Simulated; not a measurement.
# TiS2 (1T sheet): Hubbard U and Hund's J by constrained RPA

Wanted: the parameters of a Hubbard-Kanamori model for TiS2 (1T sheet).

Calculated with an electronic-structure code; non-magnetic PBE, then constrained RPA, plane waves, PAW.

Report form: the programs' logs are mostly left out.

## 1. The structure

The cell holds 3 atoms: 1 Ti and 2 S. Cell: a = 3.417 Å, b = 3.417 Å, c = 29.382 Å, α = 90.0°, β = 90.0°, γ = 120.0°. Vacuum lies along c.

The structure was relaxed with PBE. The structure was generated from a model, not taken from a measurement. The runs that relaxed it are not among those shown. The program's search for lower electronic states was switched off, so nothing shows that the state found is the lowest. The default PAW set here is soft_2. Its files were made with PBE. The Coulomb interaction is cut off across the vacuum.

## 2. PBE bands and orbital weights

This step: DFT, PBE, plane waves, PAW.

input.yaml

```yaml
crystal:
  lattice:
    - [0.0, 2.41619581, 2.41619581]
    - [2.41619581, -2.41619581, 0.0]
    - [16.96351674, 16.96351674, -16.96351674]
  atoms:
    - { symbol: Ti, position: [0.0, 0.0, 0.3197713847] }
    - { symbol: S, position: [0.3333333333, 0.6666666667, 0.3680292444] }
    - { symbol: S, position: [0.6666666667, 0.3333333333, 0.2715135249] }
  periodic: [true, true, false]
kpoints:
  mp_grid: { grid: [12, 12, 1] }
  band_path:
    path:
      - [0.0, 0.0, 0.0]
      - [0.5, 0.0, 0.0]
      - [0.33333333, 0.33333333, 0.0]
      - [0.0, 0.0, 0.0]
    npoints: 10
hamiltonian:
  xc: pbe
scf:
  occupations: { method: gaussian, width: 0.08 }
  n_extra_bands: 19
  max_iter: 150
  lower_state_search: "off"
output:
  eigenvalues: true
  forces: true
  stress: true
  fatbands: true
  write_density: true
  write_potential: true
  elf: true
  volumetric_format: npy
```

Run with:

```bash
$ dft run input.yaml --threads 8 --pin off --max-ram 14745MiB --backend cpu --events-out ev --progress --plain --runs-dir out
```

Run time: 3.7 s. Hardware: 8 threads of Arm Neoverse V2, shared host; peak memory 0.85 GiB; 27 s of CPU time.

Numbers from this step:

| Item | Value |
| --- | --- |
| filled bands | 12 |
| gap | 0.07027 eV |
| valence top at | Γ |
| conduction bottom at | M |
| least direct gap | 0.4321 eV |

The gap is indirect, with the least direct gap 0.36 eV higher.

The electronic bands at the labelled points (eV, zero at the Fermi level):

| point | band 9 | band 10 | band 11 | band 12 | band 13 | band 14 | band 15 | band 16 |
| --- | --- | --- | --- | --- | --- | --- | --- | --- |
| Γ | -2.80 | -1.42 | -0.02 | -0.02 | 0.42 | 0.42 | 1.07 | 3.58 |
| halfway | -2.90 | -2.65 | -1.23 | -1.05 | 0.36 | 1.43 | 1.68 | 2.87 |
| M | -2.84 | -2.74 | -1.93 | -1.42 | 0.05 | 1.44 | 1.82 | 3.56 |
| halfway | -2.95 | -2.81 | -2.36 | -2.03 | 0.71 | 1.51 | 1.69 | 3.05 |
| K | -4.04 | -2.65 | -2.41 | -2.41 | 1.08 | 1.57 | 1.57 | 3.18 |
| halfway | -3.23 | -2.52 | -2.04 | -1.08 | 0.76 | 1.26 | 1.77 | 2.80 |
| Γ | -2.80 | -1.42 | -0.02 | -0.02 | 0.42 | 0.42 | 1.07 | 3.58 |

Of the projections kept (Ti 3d, S 3p), the largest for each band there; the rest of the weight can lie on other orbitals:

| point | band 9 | band 10 | band 11 | band 12 | band 13 | band 14 | band 15 | band 16 |
| --- | --- | --- | --- | --- | --- | --- | --- | --- |
| Γ | Ti 3d 0.52 | S 3p 0.99 | S 3p 0.99 | S 3p 0.99 | Ti 3d 0.98 | Ti 3d 0.98 | Ti 3d 0.74 | S 3p 0.52 |
| M | S 3p 0.60 | S 3p 0.55 | S 3p 0.97 | S 3p 0.97 | Ti 3d 0.80 | Ti 3d 1.00 | Ti 3d 0.88 | Ti 3d 0.54 |
| K | S 3p 0.74 | S 3p 0.97 | S 3p 0.70 | S 3p 0.70 | Ti 3d 0.92 | Ti 3d 0.79 | Ti 3d 0.79 | Ti 3d 0.58 |
| Γ | Ti 3d 0.52 | S 3p 0.99 | S 3p 0.99 | S 3p 0.99 | Ti 3d 0.98 | Ti 3d 0.98 | Ti 3d 0.74 | S 3p 0.52 |

Electrostatic potential energy in the ca plane at fractional y = 0.000, with atoms of Ti within 0.2 Å of it. With pseudopotentials it is smooth inside the atoms' cores, unlike the true potential.

Values in eV, 5 rows by 16 columns, each cell a mean:
```
  0   0   0   0   0   0  -1  -6 -31 -26  -4   0   0   0   0   0
  0   0   0   0   0   0  -2  -6 -11 -10  -5  -1   0   0   0   0
  0   0   0   0   0   0  -2  -8  -5  -6  -8  -1   0   0   0   0
  0   0   0   0   0   0  -1  -5 -17 -14  -4  -1   0   0   0   0
  0   0   0   0   0   0  -1  -6 -33 -29  -4   0   0   0   0   0
```
Columns run along c (16.0 Å, from fractional 0.02 to 0.57 of the cell; values clipped at the 3rd and 97th percentile), rows up along a (3.4 Å). Atoms in or near the plane, at fractional coordinates: Ti at (0.32, 0.00).

ELF in the ca plane at fractional y = 0.000, with atoms of Ti within 0.2 Å of it. It is the smooth field of the valence electrons, not physical close to the nuclei.

Values, 5 rows by 16 columns, each cell a mean:
```
0.00 0.00 0.00 0.00 0.00 0.01 0.08 0.18 0.42 0.36 0.19 0.05 0.00 0.00 0.00 0.00
0.00 0.00 0.00 0.00 0.00 0.06 0.43 0.67 0.27 0.36 0.68 0.34 0.03 0.00 0.00 0.00
0.00 0.00 0.00 0.00 0.00 0.12 0.61 0.78 0.42 0.53 0.78 0.51 0.07 0.00 0.00 0.00
0.00 0.00 0.00 0.00 0.00 0.04 0.31 0.55 0.27 0.31 0.56 0.24 0.02 0.00 0.00 0.00
0.00 0.00 0.00 0.00 0.00 0.00 0.04 0.10 0.40 0.36 0.11 0.03 0.00 0.00 0.00 0.00
```
Columns run along c (16.0 Å, from fractional 0.02 to 0.57 of the cell), rows up along a (3.4 Å). Atoms in or near the plane, at fractional coordinates: Ti at (0.32, 0.00).

## 3. Constrained RPA: Ti t2g + anion p, bands v6 to c3, 6×6×1 mesh, medium accuracy

Constrained RPA screens the interaction with every transition except those inside the target bands, which a later many-body model would treat itself.

This step: constrained RPA on PBE, plane waves, PAW.

input.yaml, the sections that differ from step 2:

```yaml
kpoints:
  mp_grid: { grid: [12, 12, 1] }
output:
  crpa:
    kmesh: [6, 6, 1]
    target_bands: [v6, c3]
    projections:
      - { species: Ti, l: d, shell: 3, orbitals: [dxz, dyz, dxy] }
      - { species: S, l: p, shell: 3 }
  local_orbitals:
    kmesh: [12, 12, 1]
    orbitals:
      - { species: Ti, l: d, shell: 3, orbitals: [dxz, dyz, dxy] }
      - { species: S, l: p, shell: 3 }
    window: { bands: [v6, c3] }
    seedname: lo
# crystal, hamiltonian, scf: as in step 2
```

Wall time 93 s (8 threads); peak memory 2.6 GiB; 12 min of CPU time.

Numbers from this step:

```yaml
u: 5.431 eV
u_prime_inter_orbital: 4.488 eV
j: 0.4643 eV
bare_v: 16.16 eV
bare_j: 0.5848 eV
stated_bound_on_u: 0.01534 eV
u_over_bare_v: 0.3361
electrons_in_the_window: 12
head_of_the_constrained_inverse_dielectric_matrix: 0.7016
least_eigenvalue_of_the_projection_s_overlap: 0.4412
target_functions: 9
bands_in_the_sums: 30
r_m_s_miss_of_the_model_bands: 3.77e-4 eV
width_of_the_target_bands: 7.027 eV
weight_of_the_projected_orbitals_in_the_window: 0.9558
```

On the Ti t2g shell, screening brings the on-site interaction from 16.2 eV down to U = 5.43 eV.

Kanamori averages over each shell's functions. Crpa shells, by row:

| site | element | shell | orbitals | U (eV) | U' (eV) | J (eV) | bare V (eV) | bare V' (eV) | bare J (eV) | bound on U (eV) |
| --- | --- | --- | --- | --- | --- | --- | --- | --- | --- | --- |
| 1 | Ti | 3D | 3 | 5.431 | 4.488 | 0.4643 | 16.16 | 14.96 | 0.5848 | 0.01534 |
| 2 | S | 3P | 3 | 4.897 | 3.975 | 0.3747 | 11.75 | 10.23 | 0.591 | 0.009299 |
| 3 | S | 3P | 3 | 4.897 | 3.975 | 0.3747 | 11.75 | 10.23 | 0.591 | 0.009299 |

Projected local orbitals of the target window. The electronic bands at the labelled points (eV, zero at the Fermi level; v1 is the highest filled band, c1 the lowest empty one):

| point | v4 | v3 | v2 | v1 | c1 | c2 | c3 |
| --- | --- | --- | --- | --- | --- | --- | --- |
| Γ | -2.80 | -1.42 | -0.02 | -0.02 | 0.42 | 0.42 | 1.07 |
| halfway | -2.90 | -2.65 | -1.23 | -1.05 | 0.36 | 1.43 | 1.68 |
| M | -2.84 | -2.74 | -1.93 | -1.42 | 0.05 | 1.44 | 1.82 |
| halfway | -2.95 | -2.81 | -2.36 | -2.03 | 0.71 | 1.51 | 1.69 |
| K | -4.04 | -2.65 | -2.41 | -2.41 | 1.08 | 1.57 | 1.57 |
| halfway | -3.23 | -2.52 | -2.04 | -1.09 | 0.76 | 1.26 | 1.77 |
| Γ | -2.80 | -1.42 | -0.02 | -0.02 | 0.42 | 0.42 | 1.07 |

The same for Kohn-Sham, solved directly:

| point | v4 | v3 | v2 | v1 | c1 | c2 | c3 |
| --- | --- | --- | --- | --- | --- | --- | --- |
| Γ | -2.80 | -1.42 | -0.02 | -0.02 | 0.42 | 0.42 | 1.07 |
| M | -2.84 | -2.74 | -1.93 | -1.42 | 0.05 | 1.44 | 1.82 |
| K | -4.04 | -2.65 | -2.41 | -2.41 | 1.08 | 1.57 | 1.57 |
| Γ | -2.80 | -1.42 | -0.02 | -0.02 | 0.42 | 0.42 | 1.07 |

Onsite levels, by row:

| orbital | level less Fermi level (eV) |
| --- | --- |
| Ti1 dxz | 0.4105 |
| Ti1 dyz | 0.4105 |
| Ti1 dxy | 0.4105 |
| S2 pz | -2.462 |
| S2 px | -2.462 |
| S2 py | -2.462 |
| S3 pz | -2.462 |
| S3 px | -2.462 |
| S3 py | -2.462 |

Largest distinct elements between sites. Hoppings, by row:

| from | to | cell | distance (Å) | t (eV) |
| --- | --- | --- | --- | --- |
| Ti1 dxz | S2 px | -1 -1 0 | 2.429 | 0.8354 |
| S3 py | S2 py | 1 -1 0 | 4.859 | 0.6085 |
| Ti1 dxy | Ti1 dxy | 0 1 0 | 3.417 | -0.4071 |
| S3 px | S2 px | 0 0 0 | 3.455 | 0.3089 |
| S2 py | S2 px | 0 -1 0 | 3.417 | -0.2595 |
| S3 px | S3 px | 0 -1 0 | 3.417 | 0.2534 |
| S2 py | S2 pz | -1 0 0 | 3.417 | 0.133 |
| Ti1 dxz | Ti1 dxz | 0 1 0 | 3.417 | 0.1145 |
| S3 py | Ti1 dxz | 0 -1 0 | 4.193 | -0.098 |
| Ti1 dyz | Ti1 dxz | 0 -1 0 | 3.417 | -0.0934 |
| Ti1 dxy | S3 px | -1 -2 0 | 5.409 | -0.0933 |
| S3 pz | S3 pz | 0 1 0 | 3.417 | -0.0829 |

## 4. Constrained RPA: Ti d + anion p, bands v6 to c5, 6×6×1 mesh, medium accuracy

input.yaml, the sections that differ from step 3:

```yaml
output:
  crpa:
    kmesh: [6, 6, 1]
    target_bands: [v6, c5]
    projections: [{ species: Ti, l: d, shell: 3 }, { species: S, l: p, shell: 3 }]
  local_orbitals:
    kmesh: [12, 12, 1]
    orbitals: [{ species: Ti, l: d, shell: 3 }, { species: S, l: p, shell: 3 }]
    window: { bands: [v6, c5] }
    seedname: lo
# crystal, kpoints, hamiltonian, scf: as in step 3
```

Run time: 2.1 min. Hardware: 8 threads; peak memory 2.9 GiB.

Numbers from this step:

```yaml
u: 9.872 eV
u_prime_inter_orbital: 8.898 eV
j: 0.4721 eV
bare_v: 17.04 eV
bare_j: 0.5819 eV
stated_bound_on_u: 0.03638 eV
u_over_bare_v: 0.5795
electrons_in_the_window: 12
head_of_the_constrained_inverse_dielectric_matrix: 0.8541
least_eigenvalue_of_the_projection_s_overlap: 0.7351
target_functions: 11
bands_in_the_sums: 34
r_m_s_miss_of_the_model_bands: 2.14e-4 eV
width_of_the_target_bands: 9.158 eV
weight_of_the_projected_orbitals_in_the_window: 0.9498
```

On the Ti d shell, screening brings the on-site interaction from 17.0 eV down to U = 9.87 eV.

Kanamori averages over each shell's functions. Crpa shells, by row:

| site | element | shell | orbitals | U (eV) | U' (eV) | J (eV) | bare V (eV) | bare V' (eV) | bare J (eV) | bound on U (eV) |
| --- | --- | --- | --- | --- | --- | --- | --- | --- | --- | --- |
| 1 | Ti | 3D | 5 | 9.872 | 8.898 | 0.4721 | 17.04 | 15.84 | 0.5819 | 0.03638 |
| 2 | S | 3P | 3 | 7.242 | 6.311 | 0.467 | 12.44 | 11.07 | 0.6845 | 0.01688 |
| 3 | S | 3P | 3 | 7.242 | 6.311 | 0.467 | 12.44 | 11.07 | 0.6845 | 0.01688 |

Projected local orbitals of the target window. Electronic bands along the path, in eV, zero at the Fermi level; v1 is the highest filled band, c1 the lowest empty one:

| point | v4 | v3 | v2 | v1 | c1 | c2 | c3 | c4 |
| --- | --- | --- | --- | --- | --- | --- | --- | --- |
| Γ | -2.80 | -1.42 | -0.02 | -0.02 | 0.42 | 0.42 | 1.07 | 3.58 |
| halfway | -2.90 | -2.65 | -1.23 | -1.05 | 0.36 | 1.43 | 1.68 | 2.87 |
| M | -2.84 | -2.74 | -1.93 | -1.42 | 0.05 | 1.44 | 1.82 | 3.56 |
| halfway | -2.95 | -2.81 | -2.36 | -2.03 | 0.71 | 1.51 | 1.69 | 3.05 |
| K | -4.04 | -2.65 | -2.41 | -2.41 | 1.08 | 1.57 | 1.57 | 3.18 |
| halfway | -3.23 | -2.52 | -2.04 | -1.09 | 0.76 | 1.26 | 1.77 | 2.80 |
| Γ | -2.80 | -1.42 | -0.02 | -0.02 | 0.42 | 0.42 | 1.07 | 3.58 |

The same for Kohn-Sham, solved directly:

| point | v4 | v3 | v2 | v1 | c1 | c2 | c3 | c4 |
| --- | --- | --- | --- | --- | --- | --- | --- | --- |
| Γ | -2.80 | -1.42 | -0.02 | -0.02 | 0.42 | 0.42 | 1.07 | 3.58 |
| M | -2.84 | -2.74 | -1.93 | -1.42 | 0.05 | 1.44 | 1.82 | 3.56 |
| K | -4.04 | -2.65 | -2.41 | -2.41 | 1.08 | 1.57 | 1.57 | 3.18 |
| Γ | -2.80 | -1.42 | -0.02 | -0.02 | 0.42 | 0.42 | 1.07 | 3.58 |

Onsite levels, by row:

| orbital | level less Fermi level (eV) |
| --- | --- |
| Ti1 dz2 | 1.063 |
| Ti1 dxz | 0.4067 |
| Ti1 dyz | 0.4067 |
| Ti1 dx2-y2 | 1.063 |
| Ti1 dxy | 0.4067 |
| S2 pz | -1.717 |
| S2 px | -1.717 |
| S2 py | -1.717 |
| S3 pz | -1.717 |
| S3 px | -1.717 |
| S3 py | -1.717 |

Largest distinct elements between sites. Hoppings, by row:

| from | to | cell | distance (Å) | t (eV) |
| --- | --- | --- | --- | --- |
| S2 pz | Ti1 dz2 | 1 1 0 | 2.429 | -1.65 |
| Ti1 dx2-y2 | S2 py | 0 -1 0 | 2.429 | -1.429 |
| Ti1 dyz | S2 py | -1 -1 0 | 2.429 | 0.8768 |
| Ti1 dz2 | S3 py | -1 0 0 | 2.429 | 0.8251 |
| S2 pz | S2 px | 1 1 0 | 3.417 | 0.5014 |
| S2 px | S3 pz | 0 0 0 | 3.455 | -0.4469 |
| Ti1 dxy | Ti1 dxy | 0 -1 0 | 3.417 | -0.4078 |
| S3 py | S3 px | 0 1 0 | 3.417 | -0.3178 |
| S3 px | S2 px | 0 0 0 | 3.455 | 0.2889 |
| S3 px | S3 px | 0 1 0 | 3.417 | 0.2835 |
| Ti1 dx2-y2 | Ti1 dx2-y2 | 0 1 0 | 3.417 | -0.2823 |
| Ti1 dz2 | Ti1 dz2 | 1 1 0 | 3.417 | -0.2007 |

## 5. The windows together

Times are wall times on 8 threads of Arm Neoverse V2, shared host, good to a factor of about two.

| target | bands | functions | width (eV) | bare V (eV) | U (eV) | U′ (eV) | J (eV) | U/V | time |
| --- | --- | --- | --- | --- | --- | --- | --- | --- | --- |
| Ti t2g + anion p | v6–c3 | 9 | 7.03 | 16.16 | 5.43 | 4.49 | 0.46 | 0.34 | 93 s |
| Ti d + anion p | v6–c5 | 11 | 9.16 | 17.04 | 9.87 | 8.90 | 0.47 | 0.58 | 2.1 min |

## 6. What came out

```
Ti t2g + anion p : U 5.43 eV, U′ 4.49 eV, J 0.46 eV, bare V 16.2 eV
Ti d + anion p   : U 9.87 eV, U′ 8.90 eV, J 0.47 eV, bare V 17.0 eV
method           : constrained RPA on non-magnetic PBE, 6×6×1 mesh, static; search for lower states off
```

For Ti t2g + anion p, screening cuts the on-site interaction from 16.16 eV to 5.43 eV (34 %), while J goes only from 0.58 eV to 0.46 eV: the monopole is screened far more than the multipoles. U − 2J differs from U′ by +0.01 eV, so the Kanamori relation holds well. With the window Ti d + anion p U becomes 9.87 eV and the bare V 17.04 eV, so U/V goes from 0.34 to 0.58. The parent state is non-magnetic and the interaction static (zero frequency); U depends on the window and the orbitals, so it belongs to this model alone. A window that holds the anion p bands defines a model with explicit ligands; its U belongs to that model and is not the U of DFT+U.

[Paths, hosts, dates, memory and timing lines, banners, echoed tables and standing remarks are left out of the program output.]

[Logs are printed without paths, hosts, clocks, repeated set-up lines and the standing remarks that a program may print on its own settings, such as how far it seeks lower states.]

[Runs of the session that timed out or met a known fault of the program may be left out.]

[Hosts, paths, dates, database ids (printed as entryN), source tags and the programs' standing remarks are cut or masked in the printed files.]
